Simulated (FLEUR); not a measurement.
# 1 ML Co on Ru(0001), fcc site, 1 substrate layers: a ladder in the basis cutoff, part 2 of 4

Aim: see how far the moments and order energies of 1 ML Co on Ru(0001), fcc site, 1 substrate layers move with the basis cutoff, and what each rung costs.

FLEUR MaX-R8.1; PBE; all-electron FLAPW film, Dirac cores, scalar-relativistic bands.

So far. Step 2 (Rung 1 (Kmax 2.16 1/bohr), start ferro +): After 67 cycles the seed has died away: no moment is left. Step 3 (Rung 1 (Kmax 2.16 1/bohr), start antiferro q=(0,1/2,0) …): This start lies -0.0 meV a seeded atom from the first; its moments have collapsed.

**4. Rung 2 (Kmax 2.7 1/bohr), start ferro +**

The k list default-1 (kpts.xml, not shown) is a Γ-centred 12×12×1 mesh.

inp.xml reads:

```
<?xml version="1.0" encoding="UTF-8" standalone="no"?>
<fleurInput fleurInputVersion="0.39">
   <comment>
      CoRu
   </comment>
   <calculationSetup>
      <cutoffs Kmax="2.7" Gmax="8.1" GmaxXC="8.1" numbands="0"/>
      <scfLoop itmax="120" minDistance="0.00002" maxIterBroyd="15" imix="Anderson" alpha="0.03" precondParam="0.0" spinf="2.0" sdNocoIR="T"/>
      <coreElectrons ctail="T" frcor="F" kcrel="0" coretail_lmax="0"/>
      <xcFunctional name="pbe" relativisticCorrections="F"/>
      <magnetism jspins="2"/>
      <soc l_soc="F" theta="0.0" phi="0.0" spav="F"/>
      <expertModes spex="0" secvar="F"/>
      <geometryOptimization l_f="F" forcealpha="1.0" forcemix="BFGS" epsdisp="0.00001" epsforce="0.00001"/>
      <ldaU l_linMix="F" mixParam="0.05" spinf="1.0"/>
   </calculationSetup>
   <cell>
      <bzIntegration valenceElectrons="31.0" mode="hist" fermiSmearingEnergy="0.0055124">
         <kPointListSelection listName="default-1"/>
         <xi:include xmlns:xi="http://www.w3.org/2001/XInclude" href="kpts.xml"> </xi:include>
      </bzIntegration>
      <xi:include xmlns:xi="http://www.w3.org/2001/XInclude" href="sym.xml"> </xi:include>
      <filmLattice scale="1.0" dVac="9.41" dTilda="11.91">
         <bravaisMatrixFilm>
            <row-1>    5.1132214524806576    -0.0000001170874307</row-1>
            <row-2>   -2.5566106248470737     4.4281797315674236</row-2>
         </bravaisMatrixFilm>
         <vacuumEnergyParameters vacuum="1" spinUp="-.25" spinDown="-.25"/>
         <vacuumEnergyParameters vacuum="2" spinUp="-.25" spinDown="-.25"/>
      </filmLattice>
   </cell>
   <atomSpecies>
      <species name="Ruthenium (Ru)" element="Ru" atomicNumber="44">
         <mtSphere radius="2.34" gridPoints="773" logIncrement="0.016"/>
         <atomicCutoffs lmax="8" lnonsphr="6"/>
         <electronConfig flipSpins="F">
            <coreConfig>(1s1/2) (2s1/2) (2p1/2) (2p3/2) (3s1/2) (3p1/2) (3p3/2) (4s1/2) (3d3/2) (3d5/2)</coreConfig>
            <valenceConfig>(4p1/2) (4p3/2) (5s1/2) (4d3/2) (4d5/2)</valenceConfig>
            <stateOccupation state="(5s1/2)" spinUp="0.500000" spinDown="0.500000"/>
            <stateOccupation state="(4d3/2)" spinUp="1.400000" spinDown="1.400000"/>
            <stateOccupation state="(4d5/2)" spinUp="2.100000" spinDown="2.100000"/>
         </electronConfig>
         <energyParameters s="5" p="5" d="4" f="4"/>
         <lo type="SCLO" l="1" n="4" eDeriv="0"/>
      </species>
      <species name="Cobalt (Co2.000" element="Co" atomicNumber="27">
         <mtSphere radius="2.34" gridPoints="773" logIncrement="0.016"/>
         <atomicCutoffs lmax="8" lnonsphr="6"/>
         <electronConfig flipSpins="F">
            <coreConfig>(1s1/2) (2s1/2) (2p1/2) (2p3/2)</coreConfig>
            <valenceConfig>(3s1/2) (3p1/2) (3p3/2) (4s1/2) (3d3/2) (3d5/2)</valenceConfig>
            <stateOccupation state="(3d3/2)" spinUp="1.5" spinDown="1.3"/>
            <stateOccupation state="(3d5/2)" spinUp="3.0" spinDown="1.2"/>
         </electronConfig>
         <energyParameters s="4" p="4" d="3" f="4"/>
         <lo type="SCLO" l="0" n="3" eDeriv="0"/>
         <lo type="SCLO" l="1" n="3" eDeriv="0"/>
      </species>
   </atomSpecies>
   <atomGroups>
      <atomGroup species="Ruthenium (Ru)">
         <filmPos label="                   1">.0000000000 .0000000000 -1.9671793857</filmPos>
         <force calculate="T" relaxXYZ="TTT"/>
      </atomGroup>
      <atomGroup species="Cobalt (Co2.000">
         <filmPos label="                   2">-1.000/3.000 1.000/3.000 1.9671793857</filmPos>
         <force calculate="T" relaxXYZ="TTT"/>
      </atomGroup>
   </atomGroups>
   <output dos="F" band="F" slice="F">
      <bandDOS minEnergy="-.5*Htr" maxEnergy="0.5*Htr" sigma="0.015" storeEVData="T"/>
      <plotting iplot="0" polar="F">
         <plot TwoD="T" vec1="  1.0  0.0  0.0" vec2="  0.0  1.0  0.0" vec3="  0.0  0.0  1.0" zero="  0.0  0.0 -0.5" file="plot"/>
      </plotting>
      <moessbauerParams electricFieldGradient="F" isomerShift="F" coreHyperfine="F" valenceHyperfine="F"/>
   </output>
</fleurInput>
```

crystal.txt reads:

```
CoRu
&input film=T cartesian=F /
2.70580026699  -0.00000006196  0.00000000000
-1.35290007984  2.34329179976  0.00000000000
0.00000000000  0.00000000000  1.00000000000
1.8897261246
1.0 1.0 1.0

2
44 0.00000000000  0.00000000000  -1.96717938570
27 0.66666666667  0.33333333333  1.96717938570 : 2.000

&kpt div1=12 div2=12 div3=1 gamma=T /
```

The run is started by

```console
OMP_NUM_THREADS=1 inpgen -f crystal.txt > inpgen.log  # inp.xml is then edited as shown
OMP_NUM_THREADS=1 mpirun -n 8 fleur_MPI > fleur.log
```

Output:

```text
[banner, memory and clock lines left out]
Welcome to FLEUR        (www.flapw.de)
      MaX-Release 8.1          (www.max-centre.eu)

 ========== k-point set info ==========
 Selected k-point list: default-1
 k-point list type: mesh
 0 x 0 x 0
 Number of k points: 24

 [... set-up left out ...]
 Iteration:     1   Distance:      43.56925058 me/bohr^3
 Iteration:     2   Distance:      21.46046953 me/bohr^3
 Iteration:     3   Distance:      19.27066248 me/bohr^3
 Iteration:     4   Distance:      13.36245925 me/bohr^3
 Iteration:     5   Distance:       8.24536396 me/bohr^3
[...]
<sumOfEigenvalues value="    -3543.4627140165">
               <coreElectrons value="-3507.2916396621"/>
               <valenceElectrons value="-36.1710743544"/>
            </sumOfEigenvalues>
         [... left out ...]
            <freeEnergy value="-5925.0711880911"/>
            <extrapolationTo0K value="-5925.0660953067"/>
         </totalEnergy>
         <densityConvergence units="me/bohr^3">
            <chargeDensity spin="1" distance="0.0000126471"/>
            <chargeDensity spin="2" distance="0.0000109675"/>
            <overallChargeDensity distance="0.0000172108"/>
            <spinDensity distance="0.0000162560"/>
         </densityConvergence>
      </iteration>
```

Wall time 32 s (8 MPI ranks of Intel Xeon Platinum 8488C (Sapphire Rapids), shared host); peak memory 0.49 GiB.

This step gave:

| Property | Result |
| --- | --- |
| free energy | -161229.4006 eV |
| program's band gap on this mesh (in a metal only a level spacing) | 0.007134 eV |
| magnetization | 2.125 μB |
| final state | ferromagnetic |
| largest moment | 1.818 μB |

The largest moment moves by +1.82 μB from rung 1, at 0.90 times its CPU time.

**5. Rung 2 (Kmax 2.7 1/bohr), start antiferro q=(0,1/2,0) +-**

The k list default-1 (kpts.xml, not shown) is a Γ-centred 12×6×1 mesh.

inp.xml: that of step 4 with these lines changed.

```diff
@@ -17,3 +17,3 @@
    <cell>
-      <bzIntegration valenceElectrons="31.0" mode="hist" fermiSmearingEnergy="0.0055124">
+      <bzIntegration valenceElectrons="62.0" mode="hist" fermiSmearingEnergy="0.0055124">
          <kPointListSelection listName="default-1"/>
@@ -24,4 +24,4 @@
          <bravaisMatrixFilm>
-            <row-1>    5.1132214524806576    -0.0000001170874307</row-1>
-            <row-2>   -2.5566106248470737     4.4281797315674236</row-2>
+            <row-1>    5.1132209479426800     0.0000000000000000</row-1>
+            <row-2>   -5.1132209479426800     8.8563602199323661</row-2>
          </bravaisMatrixFilm>
@@ -58,2 +58,15 @@
       </species>
+      <species name="Cobalt (Co-2.000" element="Co" atomicNumber="27">
+         <mtSphere radius="2.34" gridPoints="773" logIncrement="0.016"/>
+         <atomicCutoffs lmax="8" lnonsphr="6"/>
+         <electronConfig flipSpins="F">
+            <coreConfig>(1s1/2) (2s1/2) (2p1/2) (2p3/2)</coreConfig>
+            <valenceConfig>(3s1/2) (3p1/2) (3p3/2) (4s1/2) (3d3/2) (3d5/2)</valenceConfig>
+            <stateOccupation state="(3d3/2)" spinUp="1.3" spinDown="1.5"/>
+            <stateOccupation state="(3d5/2)" spinUp="1.2" spinDown="3.0"/>
+         </electronConfig>
+         <energyParameters s="4" p="4" d="3" f="4"/>
+         <lo type="SCLO" l="0" n="3" eDeriv="0"/>
+         <lo type="SCLO" l="1" n="3" eDeriv="0"/>
+      </species>
    </atomSpecies>
@@ -64,4 +77,12 @@
       </atomGroup>
+      <atomGroup species="Ruthenium (Ru)">
+         <filmPos label="                   2">.0000000000 1.000/2.000 -1.9671793857</filmPos>
+         <force calculate="T" relaxXYZ="TTT"/>
+      </atomGroup>
       <atomGroup species="Cobalt (Co2.000">
-         <filmPos label="                   2">-1.000/3.000 1.000/3.000 1.9671793857</filmPos>
+         <filmPos label="                   3">-1.000/3.000 1.000/6.000 1.9671793857</filmPos>
+         <force calculate="T" relaxXYZ="TTT"/>
+      </atomGroup>
+      <atomGroup species="Cobalt (Co-2.000">
+         <filmPos label="                   4">-1.000/3.000 -1.000/3.000 1.9671793857</filmPos>
          <force calculate="T" relaxXYZ="TTT"/>
```

crystal.txt reads:

```
CoRu
&input film=T cartesian=F /
2.70580000000  0.00000000000  0.00000000000
-2.70580000000  4.68658400000  0.00000000000
0.00000000000  0.00000000000  1.00000000000
1.8897261246
1.0 1.0 1.0

4
44 0.00000000000  0.00000000000  -1.96717938570
44 0.00000000000  0.50000000000  -1.96717938570
27 0.66666650000  0.16666650000  1.96717938570 : 2.000
27 0.66666650000  0.66666650000  1.96717938570 : -2.000

&kpt div1=12 div2=6 div3=1 gamma=T /
```

Output:

```text
[banner, memory and clock lines left out]
Welcome to FLEUR        (www.flapw.de)
      MaX-Release 8.1          (www.max-centre.eu)

 ========== k-point set info ==========
 Selected k-point list: default-1
 k-point list type: mesh
 0 x 0 x 0
 Number of k points: 40

 [... set-up left out ...]
 Iteration:     1   Distance:      44.15724638 me/bohr^3
 Iteration:     2   Distance:      22.35747662 me/bohr^3
 Iteration:     3   Distance:      20.14258008 me/bohr^3
 Iteration:     4   Distance:      14.22558815 me/bohr^3
 Iteration:     5   Distance:       7.69114338 me/bohr^3
[...]
<sumOfEigenvalues value="    -7086.8842678238">
               <coreElectrons value="-7014.6362967300"/>
               <valenceElectrons value="-72.2479710938"/>
            </sumOfEigenvalues>
         [... left out ...]
            <freeEnergy value="-11850.1330149793"/>
            <extrapolationTo0K value="-11850.1205612026"/>
         </totalEnergy>
         <densityConvergence units="me/bohr^3">
            <chargeDensity spin="1" distance="0.0000111548"/>
            <chargeDensity spin="2" distance="0.0000111811"/>
            <overallChargeDensity distance="0.0000119770"/>
            <spinDensity distance="0.0000188532"/>
         </densityConvergence>
      </iteration>
```

The job ended after 93 s (8 MPI ranks; peak memory 1.4 GiB; 12 min of CPU time).

This step gave:

| Item | Value |
| --- | --- |
| free energy | -322458.5465 eV |
| program's band gap on this mesh (in a metal only a level spacing) | 1.39e-6 eV |
| magnetization | 0 μB |
| final state | antiferromagnetic |
| largest moment | 1.597 μB |

This start lies +127.4 meV a seeded atom from the first, a change of +127.4 meV since rung 1; its largest moment is 1.60 μB.

**6. Rung 3 (Kmax 3.24 1/bohr), start ferro +**

The k list default-1 (kpts.xml, not shown) is a Γ-centred 12×12×1 mesh.

inp.xml: that of step 5 with these lines changed.

```diff
@@ -6,3 +6,3 @@
    <calculationSetup>
-      <cutoffs Kmax="2.7" Gmax="8.1" GmaxXC="8.1" numbands="0"/>
+      <cutoffs Kmax="3.24" Gmax="9.7" GmaxXC="9.7" numbands="0"/>
       <scfLoop itmax="120" minDistance="0.00002" maxIterBroyd="15" imix="Anderson" alpha="0.03" precondParam="0.0" spinf="2.0" sdNocoIR="T"/>
@@ -17,3 +17,3 @@
    <cell>
-      <bzIntegration valenceElectrons="62.0" mode="hist" fermiSmearingEnergy="0.0055124">
+      <bzIntegration valenceElectrons="31.0" mode="hist" fermiSmearingEnergy="0.0055124">
          <kPointListSelection listName="default-1"/>
@@ -24,4 +24,4 @@
          <bravaisMatrixFilm>
-            <row-1>    5.1132209479426800     0.0000000000000000</row-1>
-            <row-2>   -5.1132209479426800     8.8563602199323661</row-2>
+            <row-1>    5.1132214524806576    -0.0000001170874307</row-1>
+            <row-2>   -2.5566106248470737     4.4281797315674236</row-2>
          </bravaisMatrixFilm>
@@ -58,15 +58,2 @@
       </species>
-      <species name="Cobalt (Co-2.000" element="Co" atomicNumber="27">
-         <mtSphere radius="2.34" gridPoints="773" logIncrement="0.016"/>
-         <atomicCutoffs lmax="8" lnonsphr="6"/>
-         <electronConfig flipSpins="F">
-            <coreConfig>(1s1/2) (2s1/2) (2p1/2) (2p3/2)</coreConfig>
-            <valenceConfig>(3s1/2) (3p1/2) (3p3/2) (4s1/2) (3d3/2) (3d5/2)</valenceConfig>
-            <stateOccupation state="(3d3/2)" spinUp="1.3" spinDown="1.5"/>
-            <stateOccupation state="(3d5/2)" spinUp="1.2" spinDown="3.0"/>
-         </electronConfig>
-         <energyParameters s="4" p="4" d="3" f="4"/>
-         <lo type="SCLO" l="0" n="3" eDeriv="0"/>
-         <lo type="SCLO" l="1" n="3" eDeriv="0"/>
-      </species>
    </atomSpecies>
@@ -77,12 +64,4 @@
       </atomGroup>
-      <atomGroup species="Ruthenium (Ru)">
-         <filmPos label="                   2">.0000000000 1.000/2.000 -1.9671793857</filmPos>
-         <force calculate="T" relaxXYZ="TTT"/>
-      </atomGroup>
       <atomGroup species="Cobalt (Co2.000">
-         <filmPos label="                   3">-1.000/3.000 1.000/6.000 1.9671793857</filmPos>
-         <force calculate="T" relaxXYZ="TTT"/>
-      </atomGroup>
-      <atomGroup species="Cobalt (Co-2.000">
-         <filmPos label="                   4">-1.000/3.000 -1.000/3.000 1.9671793857</filmPos>
+         <filmPos label="                   2">-1.000/3.000 1.000/3.000 1.9671793857</filmPos>
          <force calculate="T" relaxXYZ="TTT"/>
```

crystal.txt reads:

```
CoRu
&input film=T cartesian=F /
2.70580026699  -0.00000006196  0.00000000000
-1.35290007984  2.34329179976  0.00000000000
0.00000000000  0.00000000000  1.00000000000
1.8897261246
1.0 1.0 1.0

2
44 0.00000000000  0.00000000000  -1.96717938570
27 0.66666666667  0.33333333333  1.96717938570 : 2.000

&kpt div1=12 div2=12 div3=1 gamma=T /
```

Output:

```text
[banner, memory and clock lines left out]
Welcome to FLEUR        (www.flapw.de)
      MaX-Release 8.1          (www.max-centre.eu)

 ========== k-point set info ==========
 Selected k-point list: default-1
 k-point list type: mesh
 0 x 0 x 0
 Number of k points: 24

 [... set-up left out ...]
 Iteration:     1   Distance:      43.46753182 me/bohr^3
 Iteration:     2   Distance:      15.57674276 me/bohr^3
 Iteration:     3   Distance:      14.95526304 me/bohr^3
 Iteration:     4   Distance:      12.11301830 me/bohr^3
 Iteration:     5   Distance:       7.66320910 me/bohr^3
[...]
<sumOfEigenvalues value="    -3541.7375967860">
               <coreElectrons value="-3505.7845736808"/>
               <valenceElectrons value="-35.9530231051"/>
            </sumOfEigenvalues>
         [... left out ...]
            <freeEnergy value="-5925.2404021785"/>
            <extrapolationTo0K value="-5925.2355537054"/>
         </totalEnergy>
         <densityConvergence units="me/bohr^3">
            <chargeDensity spin="1" distance="0.0000105569"/>
            <chargeDensity spin="2" distance="0.0000132697"/>
            <overallChargeDensity distance="0.0000150183"/>
            <spinDensity distance="0.0000186953"/>
         </densityConvergence>
      </iteration>
```

Run time: 27 s. Hardware: 8 MPI ranks; peak memory 0.51 GiB; 3.6 min of CPU time.

Numbers from this step:

| Property | Result |
| --- | --- |
| free energy | -161234.0052 eV |
| program's band gap on this mesh (in a metal only a level spacing) | 0 eV |
| magnetization | 2.111 μB |
| final state | ferromagnetic |
| largest moment | 1.850 μB |

The largest moment moves by +0.03 μB from rung 2, at 0.85 times its CPU time.

**7. Rung 3 (Kmax 3.24 1/bohr), start antiferro q=(0,1/2,0) +-**

The k list default-1 (kpts.xml, not shown) is a Γ-centred 12×6×1 mesh.

inp.xml: that of step 6 with these lines changed.

```diff
@@ -17,3 +17,3 @@
    <cell>
-      <bzIntegration valenceElectrons="31.0" mode="hist" fermiSmearingEnergy="0.0055124">
+      <bzIntegration valenceElectrons="62.0" mode="hist" fermiSmearingEnergy="0.0055124">
          <kPointListSelection listName="default-1"/>
@@ -24,4 +24,4 @@
          <bravaisMatrixFilm>
-            <row-1>    5.1132214524806576    -0.0000001170874307</row-1>
-            <row-2>   -2.5566106248470737     4.4281797315674236</row-2>
+            <row-1>    5.1132209479426800     0.0000000000000000</row-1>
+            <row-2>   -5.1132209479426800     8.8563602199323661</row-2>
          </bravaisMatrixFilm>
@@ -58,2 +58,15 @@
       </species>
+      <species name="Cobalt (Co-2.000" element="Co" atomicNumber="27">
+         <mtSphere radius="2.34" gridPoints="773" logIncrement="0.016"/>
+         <atomicCutoffs lmax="8" lnonsphr="6"/>
+         <electronConfig flipSpins="F">
+            <coreConfig>(1s1/2) (2s1/2) (2p1/2) (2p3/2)</coreConfig>
+            <valenceConfig>(3s1/2) (3p1/2) (3p3/2) (4s1/2) (3d3/2) (3d5/2)</valenceConfig>
+            <stateOccupation state="(3d3/2)" spinUp="1.3" spinDown="1.5"/>
+            <stateOccupation state="(3d5/2)" spinUp="1.2" spinDown="3.0"/>
+         </electronConfig>
+         <energyParameters s="4" p="4" d="3" f="4"/>
+         <lo type="SCLO" l="0" n="3" eDeriv="0"/>
+         <lo type="SCLO" l="1" n="3" eDeriv="0"/>
+      </species>
    </atomSpecies>
@@ -64,4 +77,12 @@
       </atomGroup>
+      <atomGroup species="Ruthenium (Ru)">
+         <filmPos label="                   2">.0000000000 1.000/2.000 -1.9671793857</filmPos>
+         <force calculate="T" relaxXYZ="TTT"/>
+      </atomGroup>
       <atomGroup species="Cobalt (Co2.000">
-         <filmPos label="                   2">-1.000/3.000 1.000/3.000 1.9671793857</filmPos>
+         <filmPos label="                   3">-1.000/3.000 1.000/6.000 1.9671793857</filmPos>
+         <force calculate="T" relaxXYZ="TTT"/>
+      </atomGroup>
+      <atomGroup species="Cobalt (Co-2.000">
+         <filmPos label="                   4">-1.000/3.000 -1.000/3.000 1.9671793857</filmPos>
          <force calculate="T" relaxXYZ="TTT"/>
```

crystal.txt reads:

```
CoRu
&input film=T cartesian=F /
2.70580000000  0.00000000000  0.00000000000
-2.70580000000  4.68658400000  0.00000000000
0.00000000000  0.00000000000  1.00000000000
1.8897261246
1.0 1.0 1.0

4
44 0.00000000000  0.00000000000  -1.96717938570
44 0.00000000000  0.50000000000  -1.96717938570
27 0.66666650000  0.16666650000  1.96717938570 : 2.000
27 0.66666650000  0.66666650000  1.96717938570 : -2.000

&kpt div1=12 div2=6 div3=1 gamma=T /
```

Output:

```text
[banner, memory and clock lines left out]
Welcome to FLEUR        (www.flapw.de)
      MaX-Release 8.1          (www.max-centre.eu)

 ========== k-point set info ==========
 Selected k-point list: default-1
 k-point list type: mesh
 0 x 0 x 0
 Number of k points: 40

 [... set-up left out ...]
 Iteration:     1   Distance:      44.32491710 me/bohr^3
 Iteration:     2   Distance:      17.12243316 me/bohr^3
 Iteration:     3   Distance:      16.60917464 me/bohr^3
 Iteration:     4   Distance:      13.58291427 me/bohr^3
 Iteration:     5   Distance:       8.20958639 me/bohr^3
[...]
<sumOfEigenvalues value="    -7083.4891904358">
               <coreElectrons value="-7011.6481486933"/>
               <valenceElectrons value="-71.8410417425"/>
            </sumOfEigenvalues>
         [... left out ...]
            <freeEnergy value="-11850.4725227016"/>
            <extrapolationTo0K value="-11850.4606672897"/>
         </totalEnergy>
         <densityConvergence units="me/bohr^3">
            <chargeDensity spin="1" distance="0.0000120956"/>
            <chargeDensity spin="2" distance="0.0000120208"/>
            <overallChargeDensity distance="0.0000146043"/>
            <spinDensity distance="0.0000191917"/>
         </densityConvergence>
      </iteration>
```

The job ended after 1.9 min (8 MPI ranks; peak memory 1.6 GiB).

Read from the output:

```yaml
free_energy: -322467.7850 eV
program_s_band_gap_on_this_mesh_in_a_metal_only_a_level_spacing: 1.20e-7 eV
magnetization: 0 μB
final_state: antiferromagnetic
largest_moment: 1.591 μB
```

This start lies +112.7 meV a seeded atom from the first, a change of -14.7 meV since rung 2; its largest moment is 1.59 μB.

[end of part 2 of 4]

[Logs and program files are shortened in this print: banners, set-up blocks, solver, clock and traceback lines can be left out without a mark of their own.]

[Logs are printed without paths, hosts, clocks, repeated set-up lines and the standing remarks that a program may print on its own settings, such as how far it seeks lower states.]

[Hosts, paths, dates, database ids (printed as entryN), source tags and the programs' standing remarks are cut or masked in the printed files.]

[Where a cell is said to come from a database of computed structures, the database is the Materials Project.]
